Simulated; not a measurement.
# SnTe2 monolayer (2H): from the cell to its phonons

Aim: the vibrations of SnTe2 monolayer (2H), their spectra, and whether the structure is stable.

Method: DFT PBE, scalar-relativistic, plane waves, PAW.

### 1. The structure

The cell holds 3 atoms: 1 Sn and 2 Te. Its edges and angles: a = 4.030 Å, b = 4.030 Å, c = 20.000 Å, α = 90.0°, β = 90.0°, γ = 120.0°. Vacuum lies along c.

### 2. Rough relaxation

A rough relaxation comes first, because large forces or stress need no tight tolerances yet.

The program solves this slab on a cell height of its own, 31.0 Å, in place of the one typed.

The input, input.yaml:

```yaml
crystal:
  lattice:
    - [4.03, 0.0, 0.0]
    - [-2.015, 3.49008, 0.0]
    - [0.0, 0.0, 20.0]
  atoms:
    - { symbol: Sn, position: [0.333333, 0.666667, 0.5] }
    - { symbol: Te, position: [0.666667, 0.333333, 0.59] }
    - { symbol: Te, position: [0.666667, 0.333333, 0.41] }
  periodic: [true, true, false]
kpoints:
  mp_grid: { grid: [6, 6, 1] }
hamiltonian:
  xc: pbe
scf:
  occupations: { method: gaussian, width: 0.1 }
output:
  forces: true
  stress: true
  eigenvalues: true
relax:
  adjacent_minimum: "off"
  f_tol: 0.05
  max_steps: 80
  cell: { stress_2d_tol: 0.02 }
```

Run with:

```bash
$ dft run input.yaml --threads 8 --pin off --max-ram 14336MiB --backend cpu --events-out ev --progress --plain --runs-dir out
```

Numbers of over 12 decimals in the logs are rounded to 6 here.

What it wrote:

```text
[...]
F+E_penalty+E_count = -19983.72255178 eV   max|allowed force component| = 1.854e-3 eV/Å   (the final SCF, on the basis selected at the relaxed cell)
  cell:  # Å, volume = 432.3557 Å³
    - [4.013049, 0.0, 0.0]
    - [-2.006524, 3.475402, 0.0]
    - [0.0, 0.0, 31.0]
  atoms:
    - { symbol: Sn, position: [0.333333, 0.666667, 0.322581] }
    - { symbol: Te, position: [0.666667, 0.333333, 0.385707] }
    - { symbol: Te, position: [0.666667, 0.333333, 0.259455] }
[key lines of the parts left out:]
SCF converged after 6 iterations
Free energy (F): -19983.722552 eV
Fermi energy:    -5.185041 eV
P = ½ c Tr σ = -0.0156 N/m
```

The job ended after 9 s (8 threads of Arm Neoverse V2, shared host; peak memory 0.82 GiB).

Relaxation path:

```tsv
step	energy less that of the first step (eV)	largest force component (eV/Å)	volume (Å³)
1	0.0000	1.2933	436.02
2	-0.1728	0.2228	435.64
3	-0.1832	0.0901	432.87
4	-0.1843	0.0394	432.33
5	-0.1845	0.0018	432.36
6*	-0.1844	0.0019	432.36
```

Relaxation steps marked * repeat the geometry before them on a plane-wave basis chosen anew for their cell, so energy and pressure can jump there.

Forces are held to the 12 operations that the run works with; a distortion that breaks them can't arise in this run.

```tsv
cell as run	before	after	change
a (Å)	4.030	4.013	-0.4 %
b (Å)	4.030	4.013	-0.4 %
```

The atoms that moved most (Å, along periodic axes as changes of fractional coordinates times the final cell, across vacuum about the mean position):

```tsv
atom	dx	dy	dz	length
Te2	0.000	0.000	0.157	0.157
Te3	0.000	0.000	-0.157	0.157
```

Final coordinates:

```xyz
3
Lattice="4.0130 0.0000 0.0000 -2.0065 3.4754 0.0000 0.0000 0.0000 31.0000" Properties=species:S:1:pos:R:3
Sn    0.0000    2.3169   10.0000
Te    2.0065    1.1585   11.9569
Te    2.0065    1.1585    8.0431
```

Numbers from this step:

```yaml
gap_on_the_k_mesh: 0 eV
area_per_atom: 4.649 Å²
```

The relaxation ends with a largest force component of 0.0019 eV/Å.

### 3. Bringing the structure to rest

The cell and atoms are relaxed, since residual forces and stress would shift the frequencies.

input.yaml, the sections that differ from step 2:

```yaml
crystal:
  lattice:
    - [4.0130488564, 0.0, 0.0]
    - [-2.0065244282, 3.4754022562, 0.0]
    - [0.0, 0.0, 31.0]
  atoms:
    - { symbol: Sn, position: [0.3333333333, 0.6666666667, 0.3225806452] }
    - { symbol: Te, position: [0.6666666667, 0.3333333333, 0.3857066988] }
    - { symbol: Te, position: [0.6666666667, 0.3333333333, 0.2594545915] }
  periodic: [true, true, false]
kpoints:
  mp_grid: { grid: [12, 12, 1] }
relax:
  adjacent_minimum: "off"
  f_tol: 0.005
  max_steps: 80
  cell: { stress_2d_tol: 0.02 }
# hamiltonian, scf, output: as in step 2
```

What it wrote:

```text
[...]
Crystal: 3 atoms, lattice volume = 432.356 Å³
Basis set: ecut = 420 eV, 8515 PW (Γ), exchange–correlation on 54×54×432 points (8 copies of the dense FFT grid, shifted against one another)
Bands: 28, of which v1, the nominal top of the filled ones, is band 23 counted from 1 (22 counted from 0)
Symmetry: 12 space group operations
[...]
° read free of the cell's end (the report's vacuum.weakly_bound_levels)
--- Relaxed structure (6 steps of the walk, 6 accepted, 1 SCFs on fresh bases) ---
[...]
cell:  # Å, volume = 387.9177 Å³
    - [3.801226, 0.0, 0]
    - [-1.900613, 3.291958, 0]
    - [0, 0, 31.0]
  atoms:
    - { symbol: Sn, position: [0.333333, 0.666667, 0.322581] }
    - { symbol: Te, position: [0.666667, 0.333333, 0.392007] }
    - { symbol: Te, position: [0.666667, 0.333333, 0.253154] }
[key lines of the parts left out:]
SCF converged after 7 iterations
Free energy (F): -19983.803600 eV
Fermi energy:    -5.039473 eV
P = ½ c Tr σ = 0.0049 N/m
```

Wall time 25 s (8 threads); peak memory 1 GiB.

Step by step:

```tsv
step	energy less that of the first step (eV)	largest force component (eV/Å)	volume (Å³)
1	0.0000	0.1265	432.36
2	-0.0128	0.0005	425.19
3	-0.0363	0.0283	410.23
4	-0.0531	0.0112	392.20
5	-0.0545	0.0008	387.20
6	-0.0545	0.0031	387.92
7*	-0.0530	0.0036	387.92
```

Relaxation steps marked * repeat the geometry before them on a plane-wave basis chosen anew for their cell, so energy and pressure can jump there.

The run keeps the 12 symmetry operations that it works with, so distortions that break them were not tested.

```tsv
cell as run	before	after	change
a (Å)	4.013	3.801	-5.3 %
b (Å)	4.013	3.801	-5.3 %
```

The atoms that moved most (Å, along periodic axes as changes of fractional coordinates times the final cell, across vacuum about the mean position):

```tsv
atom	dx	dy	dz	length
Te2	0.000	0.000	0.195	0.195
Te3	0.000	0.000	-0.195	0.195
```

Final coordinates:

```xyz
3
Lattice="3.8012 0.0000 0.0000 -1.9006 3.2920 0.0000 0.0000 0.0000 31.0000" Properties=species:S:1:pos:R:3
Sn    0.0000    2.1946   10.0000
Te    1.9006    1.0973   12.1522
Te    1.9006    1.0973    7.8478
```

Numbers from this step:

| Quantity | Value |
| --- | --- |
| area per atom | 4.171 Å² |

The relaxation ends with a largest force component of 0.0036 eV/Å.

### 4. Relaxing to small forces for the phonons

Phonons need a cell at rest on their own settings, so the relaxation is repeated with tight tolerances on forces and stress on the k mesh and occupations of the first response run.

The program solves this slab on a cell height of its own, 32.4 Å, in place of the one typed.

The input, input.yaml:

```yaml
crystal:
  lattice:
    - [3.801225515, 0.0, 0.0]
    - [-1.9006127575, 3.2919578615, 0.0]
    - [0.0, 0.0, 31.0]
  atoms:
    - { symbol: Sn, position: [0.3333333333, 0.6666666667, 0.3225806452] }
    - { symbol: Te, position: [0.6666666667, 0.3333333333, 0.3920070376] }
    - { symbol: Te, position: [0.6666666667, 0.3333333333, 0.2531542527] }
  periodic: [true, true, false]
kpoints:
  mp_grid: { grid: [12, 12, 1] }
hamiltonian:
  xc: pbe
scf:
  occupations: { method: methfessel_paxton, width: 0.15 }
output:
  forces: true
  stress: true
  eigenvalues: true
  write_density: true
  write_potential: true
  elf: true
  volumetric_format: npy
relax:
  adjacent_minimum: "off"
  f_tol: 0.001
  max_steps: 60
  cell: { stress_2d_tol: 0.002 }
```

What it wrote:

```text
[...]
Crystal: 3 atoms, lattice volume = 405.548 Å³
Basis set: ecut = 420 eV, 7933 PW (Γ), exchange–correlation on 54×54×450 points (8 copies of the dense FFT grid, shifted against one another)
Bands: 28, of which v1, the nominal top of the filled ones, is band 23 counted from 1 (22 counted from 0)
Symmetry: 12 space group operations
[...]
° read free of the cell's end (the report's vacuum.weakly_bound_levels)
--- Relaxed structure (5 steps of the walk, 5 accepted, 1 SCFs on fresh bases) ---
[...]
cell:  # Å, volume = 405.0936 Å³
    - [3.799097, 0, 0.0]
    - [-1.899549, 3.290115, 0.0]
    - [0.0, 0.0, 32.4088726638]
  atoms:
    - { symbol: Sn, position: [0.333333, 0.666667, 0.308557] }
    - { symbol: Te, position: [0.666667, 0.333333, 0.375040] }
    - { symbol: Te, position: [0.666667, 0.333333, 0.242075] }
[key lines of the parts left out:]
SCF converged after 7 iterations
Free energy (F): -19983.798892 eV
Fermi energy:    -5.034910 eV
P = ½ c Tr σ = 0.0000 N/m
```

The job ended after 20 s (8 threads; peak memory 1 GiB).

The steps of the relaxation:

```tsv
step	energy less that of the first step (eV)	largest force component (eV/Å)	volume (Å³)
1	0.0000	0.0112	405.55
2	0.0000	0.0138	405.18
3	0.0000	0.0008	405.24
4	-0.0001	0.0001	405.17
5	-0.0001	0.0000	405.09
6*	0.0000	0.0000	405.09
```

Relaxation steps marked * repeat the geometry before them on a plane-wave basis chosen anew for their cell, so energy and pressure can jump there.

The run keeps the 12 symmetry operations that it works with, so distortions that break them were not tested.

```tsv
cell as run	before	after	change
a (Å)	3.801	3.799	-0.1 %
b (Å)	3.801	3.799	-0.1 %
```

Final coordinates:

```cif
data_structure
_symmetry_space_group_name_H-M 'P 1'
_symmetry_Int_Tables_number 1
_cell_length_a 3.7991
_cell_length_b 3.7991
_cell_length_c 32.4089
_cell_angle_alpha 90.000
_cell_angle_beta 90.000
_cell_angle_gamma 120.000
_cell_volume 405.09
loop_
_atom_site_label
_atom_site_type_symbol
_atom_site_fract_x
_atom_site_fract_y
_atom_site_fract_z
_atom_site_occupancy
Sn1 Sn 0.33333 0.66667 0.30856 1
Te2 Te 0.66667 0.33333 0.37504 1
Te3 Te 0.66667 0.33333 0.24208 1
```

Numbers from this step:

```yaml
area_per_atom: 4.166 Å²
```

Electrostatic potential energy in the ac plane at fractional y = 0.333, with atoms of Te within 0.2 Å of it. With pseudopotentials it is smooth inside the atoms' cores, unlike the true potential.

Ten even steps from '_' (-14 eV) to '@' (0 eV), each cell a mean:
```
@@@@@@@@@@@@@@@@@@@@@@@@@@@@
@@@@@@@@@@@@@@@@@@@@@@@@@@@@
@@@@@@@@@@@@@@@@@@@@@@@@@@@@
@@@@@@@@@@@@@@@@@@@@@@@@@@@@
@@@@@@@@@@@@@@@@@@@@@@@@@@@@
@@@@@@@@@@@@@@@@@@@@@@@@@@@@
@@@@@@@@@@@@@@@@@@@@@@@@@@@@
@@@@@@@@@@@@@@@@@@@@@@@@@@@@
@@@@@@@@@@@@@@@@@@@@@@@@@@@@
@@@@@@@@@@@@@@@@@@@@@@@@@@@@
@@@@@@@@@@@@@@@@@@@@@@@@@@@@
@@@@@@@@@@@@@@@@@@@@@@@@@@@@
@@@@@@@@@@@@@@@@@@@@@@@@@@@@
@@@@@@@@@@@@@@@@%%%%%%@@@@@@
##%%@@%%##==__..==++==::__::
**######**++....--==--::..--
==::..::--++####%%%%%%####**
**######**++::..----==::..--
**%%@@%%##==__..======--__::
@@@@@@@@@@@@@@@@%%%%%%%%@@@@
@@@@@@@@@@@@@@@@@@@@@@@@@@@@
@@@@@@@@@@@@@@@@@@@@@@@@@@@@
@@@@@@@@@@@@@@@@@@@@@@@@@@@@
@@@@@@@@@@@@@@@@@@@@@@@@@@@@
```
Columns run along a (3.8 Å; values clipped at the 3rd and 97th percentile), rows up along c (32.4 Å). Atoms in or near the plane, at fractional coordinates: Te at (0.67, 0.38), Te at (0.67, 0.24).

Valence density in the ac plane at fractional y = 0.333, with atoms of Te within 0.2 Å of it. It is the smooth field of the valence electrons, not physical close to the nuclei.

Ten steps, logarithmic in the rise over the least value, from '0' (0.00 × 1e0 e/Å³) to '9' (7.17 × 1e0 e/Å³), each cell a mean:
```
00000000000000
00000000000000
00000000000000
00000000000000
00000000000000
00000000000000
00000000000000
00000000000000
00000000000000
00000000000000
00000000000000
00000000000000
00000000000000
00000001111100
21112346999753
22222346888643
23333222222222
22222345788643
21112347999853
00000001111110
00000000000000
00000000000000
00000000000000
00000000000000
```
Columns run along a (3.8 Å), rows up along c (32.4 Å). Atoms in or near the plane, at fractional coordinates: Te at (0.67, 0.38), Te at (0.67, 0.24).

ELF in the ac plane at fractional y = 0.333, with atoms of Te within 0.2 Å of it. It is the smooth field of the valence electrons, not physical close to the nuclei.

Values, 24 rows by 14 columns, each cell a mean:
```
0.00 0.00 0.00 0.00 0.00 0.00 0.00 0.00 0.00 0.00 0.00 0.00 0.00 0.00
0.00 0.00 0.00 0.00 0.00 0.00 0.00 0.00 0.00 0.00 0.00 0.00 0.00 0.00
0.00 0.00 0.00 0.00 0.00 0.00 0.00 0.00 0.00 0.00 0.00 0.00 0.00 0.00
0.00 0.00 0.00 0.00 0.00 0.00 0.00 0.00 0.00 0.00 0.00 0.00 0.00 0.00
0.00 0.00 0.00 0.00 0.00 0.00 0.00 0.00 0.00 0.00 0.00 0.00 0.00 0.00
0.00 0.00 0.00 0.00 0.00 0.00 0.00 0.00 0.00 0.00 0.00 0.00 0.00 0.00
0.00 0.00 0.00 0.00 0.00 0.00 0.00 0.00 0.00 0.00 0.00 0.00 0.00 0.00
0.00 0.00 0.00 0.00 0.00 0.00 0.00 0.00 0.00 0.00 0.00 0.00 0.00 0.00
0.00 0.00 0.00 0.00 0.00 0.00 0.00 0.00 0.00 0.00 0.00 0.00 0.00 0.00
0.00 0.00 0.00 0.00 0.00 0.00 0.00 0.00 0.00 0.00 0.00 0.00 0.00 0.00
0.00 0.00 0.00 0.00 0.00 0.00 0.00 0.00 0.00 0.00 0.00 0.00 0.00 0.00
0.00 0.00 0.00 0.00 0.00 0.00 0.00 0.00 0.00 0.00 0.00 0.00 0.00 0.00
0.00 0.00 0.00 0.00 0.00 0.01 0.01 0.02 0.03 0.03 0.03 0.02 0.02 0.01
0.15 0.06 0.03 0.04 0.11 0.24 0.38 0.46 0.51 0.53 0.52 0.48 0.41 0.31
0.56 0.32 0.16 0.24 0.48 0.62 0.60 0.49 0.35 0.30 0.32 0.43 0.56 0.63
0.45 0.31 0.22 0.27 0.40 0.51 0.52 0.46 0.36 0.32 0.34 0.42 0.51 0.53
0.32 0.32 0.32 0.32 0.32 0.31 0.28 0.24 0.21 0.20 0.20 0.22 0.26 0.30
0.44 0.31 0.23 0.27 0.39 0.50 0.52 0.47 0.38 0.34 0.35 0.43 0.51 0.52
0.57 0.33 0.16 0.24 0.49 0.62 0.59 0.47 0.32 0.27 0.28 0.40 0.55 0.62
0.17 0.07 0.03 0.05 0.12 0.26 0.40 0.49 0.54 0.55 0.55 0.51 0.44 0.33
0.00 0.00 0.00 0.00 0.00 0.01 0.02 0.02 0.03 0.04 0.03 0.03 0.02 0.01
0.00 0.00 0.00 0.00 0.00 0.00 0.00 0.00 0.00 0.00 0.00 0.00 0.00 0.00
0.00 0.00 0.00 0.00 0.00 0.00 0.00 0.00 0.00 0.00 0.00 0.00 0.00 0.00
0.00 0.00 0.00 0.00 0.00 0.00 0.00 0.00 0.00 0.00 0.00 0.00 0.00 0.00
```
Columns run along a (3.8 Å), rows up along c (32.4 Å). Atoms in or near the plane, at fractional coordinates: Te at (0.67, 0.38), Te at (0.67, 0.24).

The largest force component left is 0.030 meV/Å, within the tolerances set.

### 5. Modes at Γ

The zone centre comes first: it holds the modes that light can see, as far as symmetry allows. No field response is asked, since the mesh shows no gap.

input.yaml, the sections that differ from step 4:

```yaml
crystal:
  lattice:
    - [3.7990972495, 0.0, 0.0]
    - [-1.8995486247, 3.2901147295, 0.0]
    - [0.0, 0.0, 32.4088726638]
  atoms:
    - { symbol: Sn, position: [0.3333333333, 0.6666666667, 0.3085574776] }
    - { symbol: Te, position: [0.6666666667, 0.3333333333, 0.3750399209] }
    - { symbol: Te, position: [0.6666666667, 0.3333333333, 0.2420750343] }
  periodic: [true, true, false]
output:
  eigenvalues: true
phonons:
  method: dfpt
# kpoints, hamiltonian, scf: as in step 4
# relax: removed
```

What it wrote:

```text
Warning: crystal.symmetry: narrowed to the stabiliser of the run's FFT grids — unitary ops 12 → 6. A phonons.method: dfpt run fills in the rows of the dynamical matrix that it does not solve by its symmetry operations, which is exact only for operations that map its FFT grids onto themselves: filled in by any other, the frequencies could depend on the order in which like atoms are typed, or, by more than the grids' own error, on where the crystal sits among the grids' points. Excluded: 6 operations. The run can therefore solve more perturbations, solve them on more k-points, or both, and cost more. [rest of the remark cut]
[...]
Crystal: 3 atoms, lattice volume = 405.094 Å³
Basis set: ecut = 420 eV, 7933 PW (Γ), exchange–correlation on 54×54×450 points (8 copies of the dense FFT grid, shifted against one another)
Bands: 28, of which v1, the nominal top of the filled ones, is band 23 counted from 1 (22 counted from 0)
Symmetry: 12 space group operations
k-points: 43 of 144 (irreducible under 2 space group operations, time reversal used)
[...]
SCF iter   1: F=—  HF=-19983.800893 eV  |F-HF|=—  |Δ(HF+E_count)|=         —  Δρ=1.22e-3  dr2=2.26e-2  ethr=1.77e-3  ⟨swp⟩=15.1  Hψ=8439  notcnv=0
[...]
SCF iter  10: F=-19983.798892 eV  HF=-19983.798892 eV  |F-HF|=4.00e-11  |Δ(HF+E_count)|=   1.46e-9  S|Δr|=    0.00e0  Δρ=1.93e-8  dr2=1.46e-12  ethr=1.00e-12  ⟨swp⟩=17.0  Hψ=8896  notcnv=0
SCF 1 converged in 10 iterations: F = -19983.798892 eV  dr2 = 1.46e-12
[...]
DFPT response loops at Γ: preconditioner auto → none (partly filled bands, converged f_vac=0.737); β = 0.50; Broyden in place of MSR1
SCF converged after 10 iterations
[...]
Free energy (F): -19983.798892 eV
[...]
Internal energy: -19983.798014 eV  (E = F + TS)
E sigma→0 (E₀):  -19983.798672 eV
Entropy (-TS):   -0.000878 eV (-0.293 meV/atom)
Fermi energy:    -5.034910 eV
[...]
--- Band table (eV; the first three rows and the last of 43) ---
  k-point 0: bands = [... 19 lower, -4.4505, -4.3550, -4.3550, -3.8854, -3.8854, -1.0713 (-1.0715°), -0.8352, -0.8352, ... 1 higher]
  k-point 1: bands = [... 19 lower, -5.3011, -4.5342, -4.4733, -3.9994, -3.9902, -1.3087 (-1.3087°), -0.8258 (-0.8262°), -0.7463, ... 1 higher]
  k-point 2: bands = [... 19 lower, -6.5069, -5.6162, -4.9467, -4.2529, -3.9691, -2.1054, -0.6517 (-0.6517°), -0.5027, ... 1 higher]
  k-point 42: bands = [... 19 lower, -8.2134, -8.1055, -6.7207, -5.9419, -5.2244, -3.3440, -1.2182, -1.0524, ... 1 higher]
  ° read free of the cell's end (the report's vacuum.weakly_bound_levels)
--- Phonons (Γ-DFPT): 6 representative perturbations + reference, on 43 of 144 k-points (Σ response iterations 25) ---
  ASR residual: 1.406e-4 → 0.000e0 eV/Å²; symmetrization residual: 7.924e-5 eV/Å²
  The last average, over the group as it would stand without the narrowing to the FFT grids, took up to 1.302e-5 eV/Å² of the zone centre's force constants
  ASR residual per site (eV/Å²): 1.41e-4 7.27e-5 5.55e-5
  Γ frequencies (cm⁻¹): 0.00 0.00 0.00 52.53 52.53 82.77 82.77 107.71 114.48
  non-analytic LO–TO correction: not included (Born effective charges unavailable; polar crystals: no LO–TO splitting at Γ)
```

It took 56 s on 8 threads; peak memory 2.2 GiB; 6.8 min of CPU time.

In the SCF lines HF is the Harris–Foulkes energy and dr2 the Hartree energy of the density residual, in eV; the loop may stop once dr2 is under the threshold and the program's other checks hold. Hψ counts applications of the Hamiltonian.

Numbers from this step:

```
sum-rule residual before enforcement                    : 1.41e-4 eV/Å²
point group                                             : -6m2
highest optical mode at the zone centre (no LO-TO term) : 114.5 cm⁻¹
lowest optical zone-centre mode                         : 52.53 cm⁻¹
```

Patterns of degenerate modes are one choice out of their space. Modes at Γ, with each element's share of the kinetic energy:

```tsv
mode	frequency (cm⁻¹)	symmetry	Sn %	Te %
1	0.0	acoustic	32	68
2	0.0	acoustic	32	68
3	0.0	acoustic	32	68
4	52.5	E''	0	100
5	52.5	E''	0	100
6	82.8	E'	68	32
7	82.8	E'	68	32
8	107.7	A2''	68	32
9	114.5	A1'	0	100
```

Displacements in mode 5 (52.5 cm⁻¹), the largest set to 1:
```
Sn1  0.00  0.00  0.00
Te2 -0.83 -1.00  0.00
Te3  0.83  1.00  0.00
```

Displacements in mode 9 (114.5 cm⁻¹), the largest set to 1:
```
Sn1  0.00  0.00  0.00
Te2  0.00  0.00 -1.00
Te3  0.00  0.00  1.00
```

Before it was imposed, the acoustic sum rule was missed by 1.4e-4 eV/Å². Small misses are needed for a sound result but don't prove that mesh and cutoff are converged. The lowest optical mode is real, 52.5 cm⁻¹.

(Part 1 of 2 ends here.)

[Logs are printed without paths, hosts, clocks, repeated set-up lines and the standing remarks that a program may print on its own settings, such as how far it seeks lower states.]

[Hosts, paths, dates, database ids (printed as entryN), source tags and the programs' standing remarks are cut or masked in the printed files.]
